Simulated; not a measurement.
Entries from a set of simulations; values are calculated unless marked as measured.

### Simulated STM of Au(110)-(1x2) missing row

The cell holds 9 atoms: 9 Au. Its edges and angles: a = 8.160 Å, b = 2.885 Å, c = 22.770 Å, α = 90.0°, β = 90.0°, γ = 90.0°. Vacuum lies along c.

```yaml
method: plane-wave DFT, PBE, built-in PAW; Tersoff-Hamann images (and 1 further level or step)
program: unnamed code
settings_of_one_run: cutoff 420 eV, 8×20×1 k-mesh, Fermi-Dirac occupations, smearing width 0.05 eV, surface Au(110)-(1x2) missing row, biases (-0.1, -0.5, -1, 0.1, 0.5, 1) V, heights (3, 4.5) Å
cost: 4 runs, 12 min in all on 4 threads of Arm Neoverse N1, shared host (the runs of this entry)
notes: The program’s warnings: xc potential rough in thin density. Windows of 0.1 eV or less hold few states of the mesh, so their images are sensitive to sampling. The in-plane cell was held at the value typed in, not relaxed. Spin-orbit coupling is left out, which matters for the bands of elements this heavy.
work_function: 5.11 eV
filled_states_sample_bias_minus_0p1_v_setpoint_the_mean_density_at_3_a: corrugation 1.1 Å, highest over Au
filled_states_sample_bias_minus_0p1_v_setpoint_the_mean_density_at_4p5_a: corrugation 0.87 Å, highest 1.4 Å off the nearest upper atom (Au)
filled_states_sample_bias_minus_0p5_v_setpoint_the_mean_density_at_3_a: corrugation 1.3 Å, highest over Au
filled_states_sample_bias_minus_0p5_v_setpoint_the_mean_density_at_4p5_a: corrugation 0.92 Å, highest over Au
filled_states_sample_bias_minus_1_v_setpoint_the_mean_density_at_3_a: corrugation 1.4 Å, highest over Au
filled_states_sample_bias_minus_1_v_setpoint_the_mean_density_at_4p5_a: corrugation 1.0 Å, highest over Au
empty_states_sample_bias_plus_0p1_v_setpoint_the_mean_density_at_3_a: corrugation 1.3 Å, highest over Au
empty_states_sample_bias_plus_0p1_v_setpoint_the_mean_density_at_4p5_a: corrugation 0.99 Å, highest over Au
empty_states_sample_bias_plus_0p5_v_setpoint_the_mean_density_at_3_a: corrugation 1.5 Å, highest over Au
empty_states_sample_bias_plus_0p5_v_setpoint_the_mean_density_at_4p5_a: corrugation 1.2 Å, highest over Au
empty_states_sample_bias_plus_1_v_setpoint_the_mean_density_at_3_a: corrugation 1.8 Å, highest over Au
empty_states_sample_bias_plus_1_v_setpoint_the_mean_density_at_4p5_a: corrugation 1.4 Å, highest over Au
```

The bright spots lie over Au or, by bias and height, over a site between the upper atoms in the filled states and over Au in the empty states, with corrugations from 0.87 to 1.8 Å. Between 3 and 5 Å the density falls as exp(−2κz) with κ from 1.16 to 1.29 Å⁻¹, so the current drops by a factor of 10 to 13 per ångström.

[Logs are printed without paths, hosts, clocks, repeated set-up lines and the standing remarks that a program may print on its own settings, such as how far it seeks lower states.]

[Hosts, paths, dates, database ids (printed as entryN), source tags and the programs' standing remarks are cut or masked in the printed files.]
